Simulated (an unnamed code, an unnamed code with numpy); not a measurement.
# CaO: band edges, effective masses and transport, part 2 of 2

How do electrons and holes move in CaO? Find the band edges, their curvature and the transport coefficients against doping.

unnamed code; DFT r2SCAN, scalar-relativistic, plane waves, PAW; PAW set soft_1.

So far, gap on the ground-state mesh (eV): step 2 (a first look on a coarse mesh) 4.20; step 3 (relaxing cell and atoms, k-mesh 8×8×8, smearing width 0.02 eV) 4.20. The relaxed cell has a = 4.795 Å (conventional setting).

### Step 5. Band mesh and path

A mesh of 18×18×18 points at fixed density shows where the extrema lie and feeds the interpolation.

The input, input.yaml:

```yaml
crystal:
  lattice:
    - [0.0, 2.3976651116, 2.3976651116]
    - [2.3976651116, 0.0, 2.3976651116]
    - [2.3976651116, 2.3976651116, 0.0]
  atoms:
    - { symbol: Ca, position: [0.0, 0.0, 0.0] }
    - { symbol: O, position: [0.5, 0.5, 0.5] }
kpoints:
  mp_grid: { grid: [8, 8, 8] }
  band_path:
    path:
      - [[0.0, 0.0, 0.0], [0.5, 0.0, 0.5], [0.625, 0.25, 0.625]]
      - [[0.375, 0.375, 0.75], [0.0, 0.0, 0.0], [0.5, 0.5, 0.5], [0.5, 0.25, 0.75], [0.5, 0.0, 0.5]]
    npoints: 8
hamiltonian:
  xc: r2scan
  pseudopotentials: { kind: paw, paw: { folder: soft_1 } }
scf:
  occupations: { method: gaussian, width: 0.01 }
  n_extra_bands: 8
output:
  eigenvalues: true
  boltztrap: { nscf_kmesh: [18, 18, 18] }
basis:
  ecutwfc: 600.0
checkpoint:
  read: start.run
  write: ck
  compress: false
  write_wavefunctions: false
  write_every: 100000
```

Started as:

```sh
dft run input.yaml --threads 4 --pin off --max-ram 9216MiB --backend cpu --events-out ev --progress --plain --runs-dir out
```

Numbers of over 12 decimals in the logs are rounded to 6 here.

Log:

```text
[...]
Crystal: 2 atoms, lattice volume = 27.567 Å³
Basis set: ecut = 600 eV, 941 PW (Γ), exchange–correlation on 120×120×120 points (64 copies of the dense FFT grid, shifted against one another)
Bands: 16, of which v1, the nominal top of the filled ones, is band 8 counted from 1 (7 counted from 0)
Symmetry: 48 space group operations
[...]
k-points: 29 of 512
[...]
SCF iter   3: F=-2394.096825 eV  HF=-2394.096825 eV  |F-HF|=1.00e-11  |Δ(HF+E_count)|=  5.09e-11  Δρ=3.46e-7  dr2=1.58e-11  dr2_τ=1.45e-11  ethr=1.00e-12  ⟨swp⟩=1.0  Hψ=1122  notcnv=0
SCF 1 converged in 3 iterations: F = -2394.096825 eV  dr2 = 1.58e-11
[...]
NSCF: frozen V_eff on 50 k-points
[...]
SCF converged after 3 iterations
Free energy (F): -2394.096825 eV
[...]
Internal energy: -2394.096825 eV  (E = F + TS)
E sigma→0 (E₀):  -2394.096825 eV
Fermi energy:    9.535616 eV
[...]
--- Band table (eV; the first three rows and the last of 29) ---
  k-point 0: bands = [... 4 lower, -9.0438, 7.4369, 7.4369, 7.4369, 12.9269, 14.3056, 14.3056, 14.3056, ... 4 higher]
  k-point 1: bands = [... 4 lower, -8.7887, 6.9216, 7.2289, 7.2289, 13.6081, 14.2613, 14.5769, 14.5769, ... 4 higher]
  k-point 2: bands = [... 4 lower, -8.2971, 5.9303, 6.7794, 6.7794, 14.3353, 15.0876, 15.2905, 15.2905, ... 4 higher]
  k-point 28: bands = [... 4 lower, -8.3762, 6.1497, 6.3897, 6.3897, 14.3857, 14.3857, 16.6020, 17.7034, ... 4 higher]
```

It took 4.5 s on 4 threads of Intel Xeon at 2.50GHz (Skylake/Cascade Lake), shared host; peak memory 0.42 GiB; 15 s of CPU time.

The electronic bands at the labelled points (eV, zero at the Fermi level of the run; v1 is the highest filled band, c1 the lowest empty one):

```tsv
point	v3	v2	v1	c1	c2	c3	c4
Γ	-2.10	-2.10	-2.10	3.39	4.77	4.77	4.77
halfway	-3.77	-2.40	-2.40	3.19	5.31	6.67	6.67
X	-3.40	-2.47	-2.47	2.10	6.73	7.59	8.16
halfway	-3.38	-2.79	-2.60	2.54	6.92	7.57	7.85
U	-3.42	-3.30	-2.88	3.63	6.60	7.25	7.67
jump to K	-3.42	-3.30	-2.88	3.63	6.60	7.25	7.67
halfway	-3.90	-3.04	-2.65	4.63	5.72	5.78	6.66
Γ	-2.10	-2.10	-2.10	3.39	4.77	4.77	4.77
halfway	-3.60	-2.76	-2.76	4.80	5.55	5.75	5.75
L	-4.72	-3.30	-3.30	5.62	6.97	6.97	7.17
halfway	-4.13	-3.22	-3.15	5.30	5.39	7.38	7.63
W	-3.39	-3.15	-3.15	4.85	4.85	7.07	8.17
halfway	-3.35	-2.95	-2.75	2.95	6.92	6.96	8.12
X	-3.40	-2.47	-2.47	2.10	6.73	7.59	8.16
```

The electronic bands as a text plot (rows in eV, shown from -4.7 to 6.4 only):

```
    6.2 |+   +    +           ++ ++   ++     ++     +
    5.7 |       ++         +++  +           +   ++++++      +
    5.2 |  ++ ++            ++   ++++    +++   +     +++   +
    4.8 |++  +             +  +++  ++++++++++++         +++
    4.3 |  ++                    ++++                      +
    3.9 | +  +            +          +   ++                 +
    3.4 |+    ++         +            +++
    2.9 |       ++      +                                    +
    2.5 |         +    +                                      ++
    2.0 |          ++++                                         +
    1.5 |
    1.1 |
    0.6 |
    0.1 |
   -0.3 |
   -0.8 |
   -1.2 |
   -1.7 |
   -2.2 |*******                   ********
   -2.6 |       **********    *******    ****                ****
   -3.1 |  **           *********          * *****************
   -3.6 |    ***  ******* *      **         *           **** ****
   -4.0 |       **         ******            **       **
   -4.5 |                                      *******
         Γ           X  U|K            Γ         L        W     X
```

The path shows an indirect gap of 4.20 eV (valence top at Γ, conduction bottom at X). The least direct gap is 4.57 eV.

### Step 6. Effective masses

Central differences along 13 directions give the curvature at each extremum. Two step lengths are used, which the caption names.

input.yaml, the sections that differ from step 5:

```yaml
kpoints:
  mp_grid: { grid: [8, 8, 8] }
output:
  eigenvalues: true
  eigenstates:
    kpoints:
      - [0.0, -0.5, -0.5]
      - [0.0, -0.496947198, -0.496947198]
      - [0.003052802, -0.5, -0.496947198]
      - [0.003052802, -0.496947198, -0.5]
      - [0.002158657, -0.497841343, -0.495682686]
      - [-0.002158657, -0.497841343, -0.5]
      - [0.002158657, -0.495682686, -0.497841343]
      - [-0.002158657, -0.5, -0.497841343]
      [... 151 more points cut here ...]
# crystal, hamiltonian, scf, basis, checkpoint: as in step 5
```

Log:

```text
[...]
Crystal: 2 atoms, lattice volume = 27.567 Å³
Basis set: ecut = 600 eV, 941 PW (Γ), exchange–correlation on 120×120×120 points (64 copies of the dense FFT grid, shifted against one another)
Bands: 16, of which v1, the nominal top of the filled ones, is band 8 counted from 1 (7 counted from 0)
Symmetry: 48 space group operations
[...]
k-points: 29 of 512
[...]
SCF iter   3: F=-2394.096825 eV  HF=-2394.096825 eV  |F-HF|=1.00e-11  |Δ(HF+E_count)|=  5.09e-11  Δρ=3.46e-7  dr2=1.58e-11  dr2_τ=1.45e-11  ethr=1.00e-12  ⟨swp⟩=1.0  Hψ=1122  notcnv=0
SCF 1 converged in 3 iterations: F = -2394.096825 eV  dr2 = 1.58e-11
[...]
SCF converged after 3 iterations
Free energy (F): -2394.096825 eV
[...]
Internal energy: -2394.096825 eV  (E = F + TS)
E sigma→0 (E₀):  -2394.096825 eV
Fermi energy:    9.535616 eV
[...]
--- Band table (eV; the first three rows and the last of 29) ---
  k-point 0: bands = [... 4 lower, -9.0438, 7.4369, 7.4369, 7.4369, 12.9269, 14.3056, 14.3056, 14.3056, ... 4 higher]
  k-point 1: bands = [... 4 lower, -8.7887, 6.9216, 7.2289, 7.2289, 13.6081, 14.2613, 14.5769, 14.5769, ... 4 higher]
  k-point 2: bands = [... 4 lower, -8.2971, 5.9303, 6.7794, 6.7794, 14.3353, 15.0876, 15.2905, 15.2905, ... 4 higher]
  k-point 28: bands = [... 4 lower, -8.3762, 6.1497, 6.3897, 6.3897, 14.3857, 14.3857, 16.6020, 17.7034, ... 4 higher]
```

The job ended after 3.8 s (4 threads; peak memory 0.41 GiB).

Numbers from this step:

| Property | Result |
| --- | --- |
| gap | 4.197 eV |
| least direct gap at the extrema | 4.572 eV |

Principal masses from central differences at 0.008 and 0.03 1/Å; none where several bands meet, where no mass tensor could be fitted or where the gap at the point is too small for a parabola. Band extrema:

```tsv
band	point	k1	k2	k3	valleys in the zone	degeneracy	E - E_VBM (eV)	direct gap there (eV)	m1 (m_e)	m2 (m_e)	m3 (m_e)	DOS mass of one valley (m_e)	conductivity mass (m_e)	non-parabolicity (1/eV)
conduction	X	0	-0.5	-0.5	3	1	4.197	4.572	0.436	0.436	1.38	0.64	0.564	-
valence	Γ	0	0	0	1	3	0	5.49	-	-	-	-	-	-
valence	X	0	-0.5	-0.5	3	2	-0.3751	4.572	-	-	-	-	-	-
```

Cartesian directions of the cell. Directional masses, by row:

```tsv
band	point	branch from the edge	offset from the edge (eV)	m along 100 (m_e)	m along 010 (m_e)	m along 001 (m_e)	m along 110 (m_e)	m along 101 (m_e)	m along 011 (m_e)	m along 111 (m_e)
conduction	X	1	0	1.38	0.436	0.436	0.663	0.663	0.436	0.564
valence	Γ	1	0	2.91	2.91	2.91	2.91	2.91	2.91	1.35
valence	Γ	2	0	2.91	2.91	2.91	1.07	1.07	1.07	1.35
valence	Γ	3	0	0.365	0.365	0.365	0.467	0.467	0.467	0.514
valence	X	1	0	-	1.17	1.17	2.34	2.34	1.51	2.26
valence	X	2	0	-	0.664	0.664	1.32	1.32	0.588	0.882
```

The band alignment (eV, zero at the valence-band maximum):

```tsv
	energy (eV)
conduction X	4.20
valence Γ	0.00
valence Γ	0.00
valence Γ	0.00
valence X	-0.38
valence X	-0.38
```

The refined gap is 4.197 eV, within a few meV of the value on the ground-state mesh. The valence top is threefold here, which spin–orbit coupling would split.

### Step 7. Boltzmann transport at constant relaxation time

Boltzmann transport with one relaxation time: doping only moves the chemical potential, and τ drops out of the Seebeck and Hall coefficients.

This step: DFT r2SCAN, scalar-relativistic, plane waves, PAW; PAW set soft_1 (unnamed code with numpy post-processing).

This step gave:

| Item | Value |
| --- | --- |
| hole density-of-states mass at 300 K | 3.29 m_e, all valleys |
| electron density-of-states mass at 300 K | 1.35 m_e, all valleys; rough where light |
| gap used | 4.197 eV |

Rigid bands, constant relaxation time; rows that the mesh does not resolve are left out; x, y and z agree. Transport, by row, the first 40 of 48 rows:

```tsv
T (K)	doping (cm^-3, + holes)	mu - E_VBM (eV)	S x (uV/K)	sigma/tau x (1/(Ω m s))	kappa_e/tau x (W/(m K s))	S² sigma/tau x (W/(m K² s))	R_H, B along z (cm³/C)	Lorenz number (1e-8 V²/K²)	conductivity mass (m_e)	minority/majority carriers	mean S with tau ~ 1/DOS (uV/K)
300	-1.00e21	4.461	-40.6	4.65e19	3.32e14	7.65e10	-0.00572	2.38	0.606	1.70e-76	-25.3
300	-3.00e20	4.314	-84.5	1.46e19	9.61e13	1.04e11	-0.019	2.2	0.58	1.70e-73	-56.5
300	-1.00e20	4.244	-150.8	4.93e18	2.97e13	1.12e11	-0.0569	2.01	0.571	7.50e-72	-115.7
300	-3.00e19	4.197	-242.8	1.48e18	8.43e12	8.75e10	-0.19	1.89	0.569	1.50e-70	-202.4
300	-1.00e19	4.164	-333.9	4.95e17	2.75e12	5.52e10	-0.57	1.85	0.569	1.70e-69	-291.4
300	-3.00e18	4.131	-436.3	1.48e17	8.19e11	2.83e10	-1.9	1.84	0.57	2.00e-68	-393
300	-1.00e18	4.103	-530.6	4.95e16	2.72e11	1.39e10	-5.7	1.83	0.57	1.80e-67	-487.1
300	-1.00e17	4.043	-728.9	4.95e15	2.72e10	2.63e9	-57	1.83	0.57	1.80e-65	-685.2
300	1.00e17	0.189	857.9	1.95e15	1.11e10	1.44e9	64.4	1.89	1.44	1.80e-65	800.1
300	1.00e18	0.1295	659.5	1.95e16	1.11e11	8.48e9	6.44	1.89	1.44	1.80e-67	601.8
300	3.00e18	0.101	565	5.85e16	3.33e11	1.87e10	2.15	1.89	1.44	2.00e-68	507.4
300	1.00e19	0.0695	461.7	1.95e17	1.11e12	4.16e10	0.643	1.9	1.45	1.80e-69	404.5
300	3.00e19	0.04	368.1	5.84e17	3.33e12	7.92e10	0.213	1.9	1.45	1.90e-70	312.3
300	1.00e20	0.0052	268.1	1.94e18	1.12e13	1.40e11	0.0632	1.92	1.45	1.50e-71	216.3
300	3.00e20	-0.0331	182.4	5.81e18	3.43e13	1.93e11	0.0205	1.97	1.45	1.10e-72	138.2
300	1.00e21	-0.0958	102.4	1.90e19	1.22e14	1.99e11	0.00588	2.13	1.48	3.00e-74	66.8
600	-1.00e21	4.454	-78.6	4.63e19	6.21e14	2.86e11	-0.00572	2.23	0.608	1.90e-38	-51.9
600	-3.00e20	4.295	-147.6	1.44e19	1.75e14	3.13e11	-0.019	2.03	0.589	1.30e-36	-109.4
600	-1.00e20	4.208	-229.6	4.84e18	5.56e13	2.55e11	-0.0571	1.91	0.582	2.20e-35	-186.6
600	-3.00e19	4.134	-328.6	1.46e18	1.63e13	1.58e11	-0.19	1.86	0.579	3.00e-34	-283.5
600	-1.00e19	4.074	-421.9	4.87e17	5.39e12	8.66e10	-0.57	1.85	0.579	2.90e-33	-376.1
600	-3.00e18	4.011	-525.1	1.46e17	1.61e12	4.03e10	-1.9	1.84	0.579	3.30e-32	-479.1
600	-1.00e18	3.954	-619.7	4.87e16	5.38e11	1.87e10	-5.7	1.84	0.579	3.00e-31	-573.6
600	-1.00e17	3.835	-818	4.87e15	5.37e10	3.26e9	-57	1.84	0.579	3.00e-29	-771.9
600	1.00e17	0.4383	954.4	1.86e15	2.18e10	1.69e9	60.7	1.95	1.51	3.00e-29	893.7
600	1.00e18	0.3192	756	1.86e16	2.18e11	1.06e10	6.07	1.95	1.51	3.00e-31	695.3
600	3.00e18	0.2624	661.3	5.58e16	6.53e11	2.44e10	2.02	1.95	1.51	3.30e-32	600.6
600	1.00e19	0.1999	557.7	1.86e17	2.18e12	5.79e10	0.607	1.95	1.52	3.00e-33	497.1
600	3.00e19	0.1424	463.4	5.58e17	6.54e12	1.20e11	0.202	1.96	1.52	3.20e-34	403
600	1.00e20	0.0778	361	1.86e18	2.19e13	2.42e11	0.0604	1.97	1.52	2.80e-35	301.1
600	3.00e20	0.0145	269.9	5.53e18	6.65e13	4.03e11	0.02	2	1.53	2.70e-36	211.2
600	1.00e21	-0.0691	178.1	1.80e19	2.29e14	5.70e11	0.00592	2.12	1.57	1.60e-37	120.5
900	-1.00e21	4.44	-111.5	4.60e19	8.75e14	5.72e11	-0.00572	2.11	0.612	1.40e-25	-77.7
900	-3.00e20	4.265	-192.8	1.42e19	2.49e14	5.26e11	-0.0191	1.96	0.597	4.40e-24	-150.2
900	-1.00e20	4.154	-280	4.76e18	8.08e13	3.73e11	-0.0571	1.89	0.592	5.40e-23	-234.1
900	-3.00e19	4.052	-381	1.43e18	2.40e13	2.08e11	-0.19	1.86	0.59	6.80e-22	-333.8
900	-1.00e19	3.964	-474.9	4.78e17	7.96e12	1.08e11	-0.571	1.85	0.589	6.30e-21	-427.3
900	-3.00e18	3.87	-578.3	1.44e17	2.38e12	4.80e10	-1.9	1.85	0.589	7.10e-20	-530.6
900	-1.00e18	3.784	-672.9	4.78e16	7.95e11	2.17e10	-5.71	1.85	0.589	6.40e-19	-625.2
900	-1.00e17	3.605	-871.3	4.78e15	7.94e10	3.63e9	-57.1	1.85	0.589	6.40e-17	-823.5
```

Mean of the diagonal. Seebeck coefficient against p-type doping:

```tsv
p-type doping (cm^-3)	300 K (μV/K)	600 K (μV/K)	900 K (μV/K)
1.0e17	858	954	1021
1.0e18	660	756	822
3.0e18	565	661	728
1.0e19	462	558	624
3.0e19	368	463	530
1.0e20	268	361	427
3.0e20	182	270	334
1.0e21	102	178	239
```

The density of states has structure finer than the step of the table below, so its rows give means over 0.25 eV, whole bins alone (the curve runs from -1.5 to 5.66 eV). Peaks (eV: height): -1.100: 9.59.

The density of states by energy, zero at the valence-band maximum; means over each step:

```tsv
energy (eV)	density of states (states/eV/cell)
-1.25	2.74
-1.00	6.75
-0.75	3.76
-0.50	2.83
-0.25	1.01
0.00	0.154
0.25	0
0.50	0
0.75	0
1.00	0
1.25	0
1.50	0
1.75	0
2.00	0
2.25	0
2.50	0
2.75	0
3.00	0
3.25	0
3.50	0
3.75	0
4.00	0
4.25	0.0588
4.50	0.172
4.75	0.246
5.00	0.319
5.25	0.392
5.50	0.467
```

Settings: bands on 18×18×18 points, 1247 star functions (5 a point), sums on 108×108×108; no shift of the gap.

The thermal density-of-states mass of electrons, 1.4 mₑ, agrees with 1.3 mₑ from the curvature and the valley count.

### Step 8. Outcome

```
gap                                                      : 4.197 eV, indirect
valence-band maximum                                     : Γ
conduction-band minimum                                  : X
electron masses (mₑ)                                     : 0.436, 0.436, 1.38
electron valleys                                         : 3
hole masses along [100], from the top branch down (mₑ)   : 2.91, 2.91, 0.365
hole masses along [111], from the top branch down (mₑ)   : 1.35, 1.35, 0.514
Seebeck coefficient at 300 K, n-type 1e19 cm⁻³ (x, y, z) : -334, -334, -334 µV/K
Seebeck coefficient at 300 K, p-type 1e19 cm⁻³ (x, y, z) : 462, 462, 462 µV/K
```

What this shows: CaO has an indirect gap of 4.20 eV at this level, from Γ to X, with conductivity masses of 0.56 mₑ (from the curvature) for electrons and 1.4 mₑ (thermal average) for holes. The conduction valley is strongly anisotropic: its heaviest mass is 3.2 times its lightest. The valence top is 3-fold degenerate, so holes have several branches whose masses depend on direction. At 1e20 cm⁻³ and 300 K the power factor over τ is larger for holes, by a factor of 1.2; equal relaxation times are assumed, which favours heavy bands. Between 1e17 and 1e18 cm⁻³ the Seebeck coefficient of holes falls by 198 µV/K, the (k/e) ln 10 = 198 µV/K a decade of a non-degenerate gas. Semilocal functionals usually give gaps that are too small, and light masses that are too light along with them. Without spin–orbit coupling the valence top is threefold; the coupling would split off one band and change the heavy-hole masses. The PAW files were made for PBE, whichever functional acts on the valence electrons.

[Launcher and loader lines and one remark on files are left out of these logs.]

[Logs are printed without paths, hosts, clocks, repeated set-up lines and the standing remarks that a program may print on its own settings, such as how far it seeks lower states.]

[Hosts, paths, dates, database ids (printed as entryN), source tags and the programs' standing remarks are cut or masked in the printed files.]
